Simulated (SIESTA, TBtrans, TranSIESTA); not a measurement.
# 11 atomic layers of CdS(001), S-terminated, between Au(100) leads (relaxed at zero bias, lead layers held): electron transport, part 2 of 2

Which level of theory is enough for the transmission of 11 atomic layers of CdS(001), S-terminated, between Au(100) leads (relaxed at zero bias, lead layers held)? The current runs along the third cell vector; the first and last atoms are layers of the leads.

SIESTA 5.4.2, TranSIESTA 5.4.2 and TBtrans 5.4.2; PBE, numerical atomic orbitals (DZP), PseudoDojo norm-conserving files converted to PSML; other levels are named step by step (the session's first sound run).

So far, conductance (G₀): step 5 (transmission at zero bias) 0.00248. Also open channels of the lead: step 5 1.92.

### 7. Transmission at zero bias, case periodic cell

This step: PBE, numerical atomic orbitals (DZP), PseudoDojo norm-conserving files converted to PSML; Hamiltonian of the periodic cell between leads' self-energies (TBtrans 5.4.2).

File TBT.fdf:

```
TS.Voltage 0 eV
TBT.HS DEV.TSHS
%block TBT.k
  12 0 0 0.0
  0 12 0 0.0
  0 0 1 0.0
%endblock TBT.k
%block TBT.Contour.line
  from -0.62 eV to 0.62 eV
  delta 0.04 eV
  method mid-rule
%endblock TBT.Contour.line
TBT.T.Bulk true
TBT.DOS.Gf true
TBT.T.Eig 0
TBT.Elecs.Eta 0.0001 eV
%include DEV.fdf
```

Command:

```sh
$ OMP_NUM_THREADS=1 mpirun -n 4 tbtrans TBT.fdf > periodic.tbt0.out
```

The job ended after 3.5 min (4 MPI ranks of Arm Neoverse V2, shared host; peak memory 0.22 GiB).

One spin. Table of transmission by energy, zero at the Fermi level:

energy (eV), transmission and a bar:
```
   -0.600     0.0020 #
   -0.560     0.0018 #
   -0.480     0.0016 
   -0.440     0.0015 
   -0.360     0.0014 
   -0.320     0.0014 
   -0.240     0.0014 
   -0.200     0.0014 
   -0.160     0.0015 
   -0.080     0.0016 
   -0.040     0.0016 #
    0.000     0.0017 #
    0.040     0.0019 #
    0.080     0.0020 #
    0.160     0.0024 ##
    0.200     0.0027 ###
    0.240     0.0030 ####
    0.320     0.0039 ######
    0.360     0.0045 #######
    0.440     0.0064 ############
    0.480     0.0078 ###############
    0.560     0.0116 ########################
    0.600     0.0142 ##############################
```

The conductance is 0.00175 G0, 29 % under that of the case PBE, DZP. The thermopower is negative, since T(E) rises through the Fermi level. A single transverse k-point gives 46 % of T at the Fermi level, so the value hangs on the mesh. Per area that is a resistance of 1.28 Ω µm².

### 8. The junction at zero bias, case basis SZP, periodic cell

This step: PBE, numerical atomic orbitals (SZP), PseudoDojo norm-conserving files converted to PSML; periodic run of the junction (SIESTA 5.4.2).

Changed here: basis SZP, periodic cell. A smaller basis is cheaper as a rule and a larger one more complete; the conductance shows what that is worth. The electrode was run again at this level first.

File DEV.fdf:

```
SystemLabel DEV
NumberOfAtoms 37
NumberOfSpecies 3
%block ChemicalSpeciesLabel
  1 79 Au
  2 16 S
  3 48 Cd
%endblock ChemicalSpeciesLabel
LatticeConstant 1.0 Ang
%block LatticeVectors
  4.170000 0.000000 0.000000
  0.000000 4.170000 0.000000
  0.000000 0.000000 42.688548
%endblock LatticeVectors
AtomicCoordinatesFormat Ang
%block AtomicCoordinatesAndAtomicSpecies
  0.000000 0.000000 1.042500 1
  2.085000 2.085000 1.042500 1
  2.085000 0.000000 3.127500 1
  0.000000 2.085000 3.127500 1
  0.000000 0.000000 5.212500 1
  2.085000 2.085000 5.212500 1
  2.085000 0.000000 7.297500 1
  0.000000 2.085000 7.297500 1
  0.000000 -0.000000 9.315705 1
  2.085000 2.085000 9.306811 1
  2.085000 0.000000 11.224932 1
  0.000000 2.085000 11.410856 1
  0.000000 0.000000 13.040058 2
  2.085000 -0.000000 14.509921 3
  2.085000 2.085000 15.948758 2
  0.000000 2.085000 17.394057 3
  0.000000 0.000000 18.842870 2
  2.085000 0.000000 20.302286 3
  2.085000 2.085000 21.761109 2
  -0.000000 2.085000 23.210321 3
  -0.000000 -0.000000 24.655261 2
  2.085000 0.000000 26.098047 3
  2.085000 2.085000 27.572979 2
  2.085000 0.000000 29.407642 1
  0.000000 2.085000 29.213311 1
  -0.000000 0.000000 31.347701 1
  2.085000 2.085000 31.335503 1
  2.085000 -0.000000 33.365345 1
  -0.000000 2.085000 33.369387 1
  0.000000 0.000000 35.391048 1
  2.085000 2.085000 35.391048 1
  2.085000 0.000000 37.476048 1
  0.000000 2.085000 37.476048 1
  0.000000 0.000000 39.561048 1
  2.085000 2.085000 39.561048 1
  2.085000 0.000000 41.646048 1
  0.000000 2.085000 41.646048 1
%endblock AtomicCoordinatesAndAtomicSpecies
XC.Functional GGA
XC.Authors PBE
PAO.BasisSize SZP
PAO.EnergyShift 0.01 Ry
PAO.SplitNorm 0.15
Mesh.Cutoff 300 Ry
ElectronicTemperature 300 K
Spin non-polarized
MaxSCFIterations 200
SCF.MustConverge true
SCF.DM.Tolerance 0.0001
SCF.H.Tolerance 0.001 eV
SCF.Mixer.Method Pulay
SCF.Mixer.Weight 0.05
SCF.Mixer.History 10
WriteMullikenPop 1
%block kgrid.MonkhorstPack
  6 0 0 0.0
  0 6 0 0.0
  0 0 2 0.0
%endblock kgrid.MonkhorstPack
%block TS.Elecs
  Left
  Right
%endblock TS.Elecs
%block TS.Elec.Left
  HS ELEC.TSHS
  DM-init bulk
  chemical-potential Left
  semi-inf-direction -A3
  electrode-position 1
  bulk true
  Eta 0.0001 eV
  Out-of-core true
  tbt.Out-of-core false
%endblock TS.Elec.Left
%block TS.Elec.Right
  HS ELEC.TSHS
  DM-init bulk
  chemical-potential Right
  semi-inf-direction +A3
  electrode-position end -1
  bulk true
  Eta 0.0001 eV
  Out-of-core true
  tbt.Out-of-core false
%endblock TS.Elec.Right
%block TS.ChemPots
  Left
  Right
%endblock TS.ChemPots
%block TS.ChemPot.Left
  mu V/2
  contour.eq
    begin
      C-Left
      T-Left
    end
%endblock TS.ChemPot.Left
%block TS.Contour.C-Left
  part circle
  from -130.0 eV + V/2 to -10 kT + V/2
  points 40
  method g-legendre
%endblock TS.Contour.C-Left
%block TS.Contour.T-Left
  part tail
  from prev to inf
  points 10
  method g-fermi
%endblock TS.Contour.T-Left
%block TS.ChemPot.Right
  mu -V/2
  contour.eq
    begin
      C-Right
      T-Right
    end
%endblock TS.ChemPot.Right
%block TS.Contour.C-Right
  part circle
  from -130.0 eV - V/2 to -10 kT - V/2
  points 40
  method g-legendre
%endblock TS.Contour.C-Right
%block TS.Contour.T-Right
  part tail
  from prev to inf
  points 10
  method g-fermi
%endblock TS.Contour.T-Right
TS.Elecs.Neglect.Principal true
TS.Contours.Eq.Pole 2.5 eV
%block TS.Contours.nEq
  neq
%endblock TS.Contours.nEq
%block TS.Contour.nEq.neq
  part line
  from -|V|/2 - 5 kT to |V|/2 + 5 kT
  delta 0.02 eV
  method mid-rule
%endblock TS.Contour.nEq.neq
Diag.ParallelOverK true
SaveElectrostaticPotential true
DM.UseSaveDM true
SolutionMethod diagon
TS.HS.Save true
```

Command:

```sh
$ OMP_NUM_THREADS=1 mpirun -n 4 siesta DEV.fdf > szp.scf0.out
```

The job ended after 2.7 min (4 MPI ranks; peak memory 1.1 GiB).

Counted from each run's Fermi level, the end layer's on-site energies lie 0.021 eV from those of the bulk electrode, a small step on average. The largest force on an atom between the electrode layers is 0.48 eV/Å.

### 9. T(E) at 0 V, case basis SZP, periodic cell

This step: PBE, numerical atomic orbitals (SZP), PseudoDojo norm-conserving files converted to PSML; Hamiltonian of the periodic cell between leads' self-energies (TBtrans 5.4.2).

TBT.fdf is that of step 7.

Command:

```sh
$ OMP_NUM_THREADS=1 mpirun -n 4 tbtrans TBT.fdf > szp.tbt0.out
```

Wall time 67 s (4 MPI ranks); peak memory 0.2 GiB.

One spin. Table of transmission by energy, zero at the Fermi level:

energy (eV), transmission and a bar from the least value:
```
   -0.600    0.00105 ###
   -0.560    0.00094 ##
   -0.520    0.00087 #
   -0.480    0.00082 #
   -0.440    0.00078 #
   -0.400    0.00076 
   -0.360    0.00074 
   -0.320    0.00072 
   -0.280    0.00071 
   -0.240    0.00071 
   -0.200    0.00071 
   -0.160    0.00072 
   -0.120    0.00073 
   -0.080    0.00075 
   -0.040    0.00077 #
    0.000    0.00080 #
    0.040    0.00084 #
    0.080    0.00088 ##
    0.120    0.00094 ##
    0.160    0.00100 ###
    0.200    0.00108 ###
    0.240    0.00118 ####
    0.280    0.00129 #####
    0.320    0.00143 #######
    0.360    0.00159 ########
    0.400    0.00179 ##########
    0.440    0.00204 ############
    0.480    0.00236 ###############
    0.520    0.00275 ###################
    0.560    0.00326 ########################
    0.600    0.00393 ##############################
```

The conductance is 8.1e-4 G0, 0.33 times that of the case PBE, DZP. The thermopower is negative, since T(E) rises through the Fermi level. A single transverse k-point gives 43 % of T at the Fermi level, so the value hangs on the mesh. Per area that is a resistance of 2.78 Ω µm².

### 10. The junction at zero bias, case functional LDA, periodic cell

This step: LDA, numerical atomic orbitals (DZP), PseudoDojo norm-conserving files converted to PSML; periodic run of the junction (SIESTA 5.4.2).

Changed here: functional LDA, periodic cell. The functional moves the levels of the channel against the Fermi level. The electrode was run again at this level first.

DEV.fdf, as its differences from that of step 8:

```diff
@@ -54,5 +54,5 @@
 %endblock AtomicCoordinatesAndAtomicSpecies
-XC.Functional GGA
-XC.Authors PBE
-PAO.BasisSize SZP
+XC.Functional LDA
+XC.Authors PW92
+PAO.BasisSize DZP
 PAO.EnergyShift 0.01 Ry
```

Command:

```sh
$ OMP_NUM_THREADS=1 mpirun -n 4 siesta DEV.fdf > lda.scf0.out
```

Run time: 7.1 min. Hardware: 4 MPI ranks; peak memory 1.3 GiB.

Counted from each run's Fermi level, the end layer's on-site energies lie 0.018 eV from those of the bulk electrode, a small step on average. The largest force on an atom between the electrode layers is 0.32 eV/Å.

### 11. Transmission at zero bias, case functional LDA, periodic cell

This step: LDA, numerical atomic orbitals (DZP), PseudoDojo norm-conserving files converted to PSML; Hamiltonian of the periodic cell between leads' self-energies (TBtrans 5.4.2).

TBT.fdf is that of step 9.

Command:

```sh
$ OMP_NUM_THREADS=1 mpirun -n 4 tbtrans TBT.fdf > lda.tbt0.out
```

Wall time 3.5 min (4 MPI ranks); peak memory 0.22 GiB.

One spin. The transmission by energy, zero at the Fermi level:

energy (eV), transmission and a bar:
```
   -0.600     0.0035 #
   -0.560     0.0036 #
   -0.480     0.0031 
   -0.440     0.0029 
   -0.360     0.0027 
   -0.320     0.0027 
   -0.240     0.0027 
   -0.200     0.0027 
   -0.160     0.0028 
   -0.080     0.0030 
   -0.040     0.0032 #
    0.000     0.0034 #
    0.040     0.0037 #
    0.080     0.0040 ##
    0.160     0.0050 ###
    0.200     0.0056 ###
    0.240     0.0064 ####
    0.320     0.0086 #######
    0.360     0.0101 #########
    0.440     0.0142 #############
    0.480     0.0170 ################
    0.560     0.0241 #########################
    0.600     0.0288 ##############################
```

The conductance is 0.00347 G0, 40 % over that of the case PBE, DZP. The thermopower is negative, since T(E) rises through the Fermi level. A single transverse k-point gives 47 % of T at the Fermi level, so the value hangs on the mesh. By hand: Mott's formula S = −(π²k²T/3e) d ln T/dE has the factor 7.33 µV/K × eV at 300 K; T(−0.05 eV) = 0.003164 and T(+0.05 eV) = 0.003788 give a slope of 1.80 per eV and S ≈ -13.2 µV/K, against -13.5 from the full integral. Per area that is a resistance of 0.647 Ω µm².

### 12. The junction at zero bias

This step: PBE, numerical atomic orbitals (DZP), PseudoDojo norm-conserving files converted to PSML; periodic run of the junction (SIESTA 5.4.2).

 The transverse mesh named in this case acts in the transmission step alone.

DEV.fdf, as its differences from that of step 10:

```diff
@@ -54,4 +54,4 @@
 %endblock AtomicCoordinatesAndAtomicSpecies
-XC.Functional LDA
-XC.Authors PW92
+XC.Functional GGA
+XC.Authors PBE
 PAO.BasisSize DZP
```

Command:

```sh
$ OMP_NUM_THREADS=1 mpirun -n 4 siesta DEV.fdf > dense.scf0.out
```

Run time: 6.6 min. Hardware: 4 MPI ranks; peak memory 1.3 GiB.

Counted from each run's Fermi level, the end layer's on-site energies lie 0.015 eV from those of the bulk electrode, a small step on average.

### 13. Transmission at zero bias

This step: PBE, numerical atomic orbitals (DZP), PseudoDojo norm-conserving files converted to PSML; Hamiltonian of the periodic cell between leads' self-energies (TBtrans 5.4.2).

TBT.fdf, as its differences from that of step 11:

```diff
@@ -3,4 +3,4 @@
 %block TBT.k
-  12 0 0 0.0
-  0 12 0 0.0
+  24 0 0 0.0
+  0 24 0 0.0
   0 0 1 0.0
```

Command:

```sh
$ OMP_NUM_THREADS=1 mpirun -n 4 tbtrans TBT.fdf > dense.tbt0.out
```

Wall time 14 min (4 MPI ranks); peak memory 0.22 GiB.

One spin. The transmission by energy, zero at the Fermi level:

| energy (eV) | transmission |
| --- | --- |
| -0.600 | 0.00188 |
| -0.560 | 0.00172 |
| -0.520 | 0.00168 |
| -0.480 | 0.00155 |
| -0.440 | 0.00152 |
| -0.400 | 0.00143 |
| -0.360 | 0.00139 |
| -0.320 | 0.00137 |
| -0.280 | 0.00136 |
| -0.240 | 0.00137 |
| -0.200 | 0.00138 |
| -0.160 | 0.00141 |
| -0.120 | 0.00145 |
| -0.080 | 0.00151 |
| -0.040 | 0.00158 |
| 0.000 | 0.00167 |
| 0.040 | 0.00178 |
| 0.080 | 0.00191 |
| 0.120 | 0.00208 |
| 0.160 | 0.00230 |
| 0.200 | 0.00257 |
| 0.240 | 0.00290 |
| 0.280 | 0.00332 |
| 0.320 | 0.00384 |
| 0.360 | 0.00449 |
| 0.400 | 0.00532 |
| 0.440 | 0.00639 |
| 0.480 | 0.00778 |
| 0.520 | 0.00957 |
| 0.560 | 0.0119 |
| 0.600 | 0.0148 |

The conductance is 0.00168 G0, 32 % under that of the case PBE, DZP. The thermopower is negative, since T(E) rises through the Fermi level. Per area that is a resistance of 1.33 Ω µm².

### 14. The ladder of levels

This step: transmission of one junction over levels of basis, functional and code, with cost (SIESTA post-processed).

The levels are set side by side. They share one geometry, unless a row names other leads, so they differ by the settings that each row names.

Times from shared hosts. Ladder, by row:

| level | program | T at E_F, sum over listed spins | conductance (G0) | r.m.s. of T(E) from the first row | core-minutes, all zero-bias steps |
| --- | --- | --- | --- | --- | --- |
| PBE, DZP | TBtrans | 0.002457 | 0.002485 | 0 | 46.61 |
| periodic cell | TBtrans | 0.001737 | 0.001754 | 0.002519 | 42.11 |
| basis SZP, periodic cell | TBtrans | 8.02e-4 | 8.08e-4 | 0.00572 | 15.82 |
| functional LDA, periodic cell | TBtrans | 0.003429 | 0.003469 | 0.002667 | 43.15 |
| periodic cell, transverse k mesh 24×24 | TBtrans | 0.001666 | 0.001683 | 0.002458 | 81.75 |

1e-10 stands for smaller values and for energies where a level's lead has no channel. Table of transmission by energy, zero at the Fermi level:

| energy (eV) | PBE, DZP | periodic cell | basis SZP, periodic cell | functional LDA, periodic cell | periodic cell, transverse k mesh … |
| --- | --- | --- | --- | --- | --- |
| -0.600 | 0.00178 | 0.00198 | 0.00105 | 0.00350 | 0.00188 |
| -0.520 | 0.00170 | 0.00178 | 8.7e-4 | 0.00314 | 0.00168 |
| -0.480 | 0.00163 | 0.00162 | 8.2e-4 | 0.00307 | 0.00155 |
| -0.440 | 0.00160 | 0.00154 | 7.8e-4 | 0.00292 | 0.00152 |
| -0.360 | 0.00160 | 0.00144 | 7.4e-4 | 0.00269 | 0.00139 |
| -0.280 | 0.00167 | 0.00142 | 7.1e-4 | 0.00265 | 0.00136 |
| -0.240 | 0.00172 | 0.00142 | 7.1e-4 | 0.00267 | 0.00137 |
| -0.200 | 0.00179 | 0.00144 | 7.1e-4 | 0.00272 | 0.00138 |
| -0.120 | 0.00198 | 0.00151 | 7.3e-4 | 0.00289 | 0.00145 |
| -0.040 | 0.00227 | 0.00164 | 7.7e-4 | 0.00321 | 0.00158 |
| 0.000 | 0.00246 | 0.00174 | 8.0e-4 | 0.00343 | 0.00167 |
| 0.040 | 0.00268 | 0.00185 | 8.4e-4 | 0.00370 | 0.00178 |
| 0.120 | 0.00327 | 0.00217 | 9.4e-4 | 0.00446 | 0.00208 |
| 0.200 | 0.00414 | 0.00265 | 0.00108 | 0.00562 | 0.00257 |
| 0.240 | 0.00472 | 0.00298 | 0.00118 | 0.00641 | 0.00290 |
| 0.280 | 0.00543 | 0.00339 | 0.00129 | 0.00740 | 0.00332 |
| 0.360 | 0.00739 | 0.00455 | 0.00159 | 0.0101 | 0.00449 |
| 0.440 | 0.0104 | 0.00642 | 0.00204 | 0.0142 | 0.00639 |
| 0.480 | 0.0124 | 0.00776 | 0.00236 | 0.0170 | 0.00778 |
| 0.520 | 0.0148 | 0.00946 | 0.00275 | 0.0202 | 0.00957 |
| 0.600 | 0.0214 | 0.0142 | 0.00393 | 0.0288 | 0.0148 |

### 15. What came out

```
conductance, PBE, DZP                                                                : 0.00248 G₀
conductance, periodic cell                                                           : 0.00175 G₀
conductance, basis SZP, periodic cell                                                : 8.1e-4 G₀
conductance, functional LDA, periodic cell                                           : 0.00347 G₀
conductance, periodic cell, transverse k mesh 24×24                                  : 0.00168 G₀
largest force component left on a free atom in the relaxation shown, at its settings : 0.0710 eV/Å
```

What this shows: The conductance is 0.00248 G0 by PBE, DZP and spans 8.1e-4 (basis SZP, periodic cell) to 0.00347 G0 (functional LDA, periodic cell) over the 5 levels of the ladder counted here; side tests aren't counted. So the choice decides the result. In the case PBE, DZP the junction passes 0.13 % of what the lead's channels allow, which is tunnelling. Among rungs that give a conductance the cost spans 16 to 82 core-minutes on shared hosts, where costs within about 30 % count as alike and the number of cycles enters too; no other level comes within 10 % of the conductance by PBE, DZP. T(E) is not on one transverse mesh throughout (12×12 and 24×24), so differences between cases hold the meshes' errors too. TranSIESTA warns that the electrodes have fewer than the 20 k-points along the current that it recommends. The first level has open boundaries; rungs on a periodic cell are best compared with each other, since against an open run the change of boundary enters too. The barrier is strained to the lead's lattice, with one termination and registry; semilocal functionals give it too small a gap. Spin-orbit coupling is left out. Of the session's 17 records, 4 are not shown: repeated electrode runs and relaxations, cycles of the same form as earlier ones, some side tests of settings, or summaries that rest on unsound runs.

[Logs are printed without paths, hosts, clocks, repeated set-up lines and the standing remarks that a program may print on its own settings, such as how far it seeks lower states.]

[Hosts, paths, dates, database ids (printed as entryN), source tags and the programs' standing remarks are cut or masked in the printed files.]
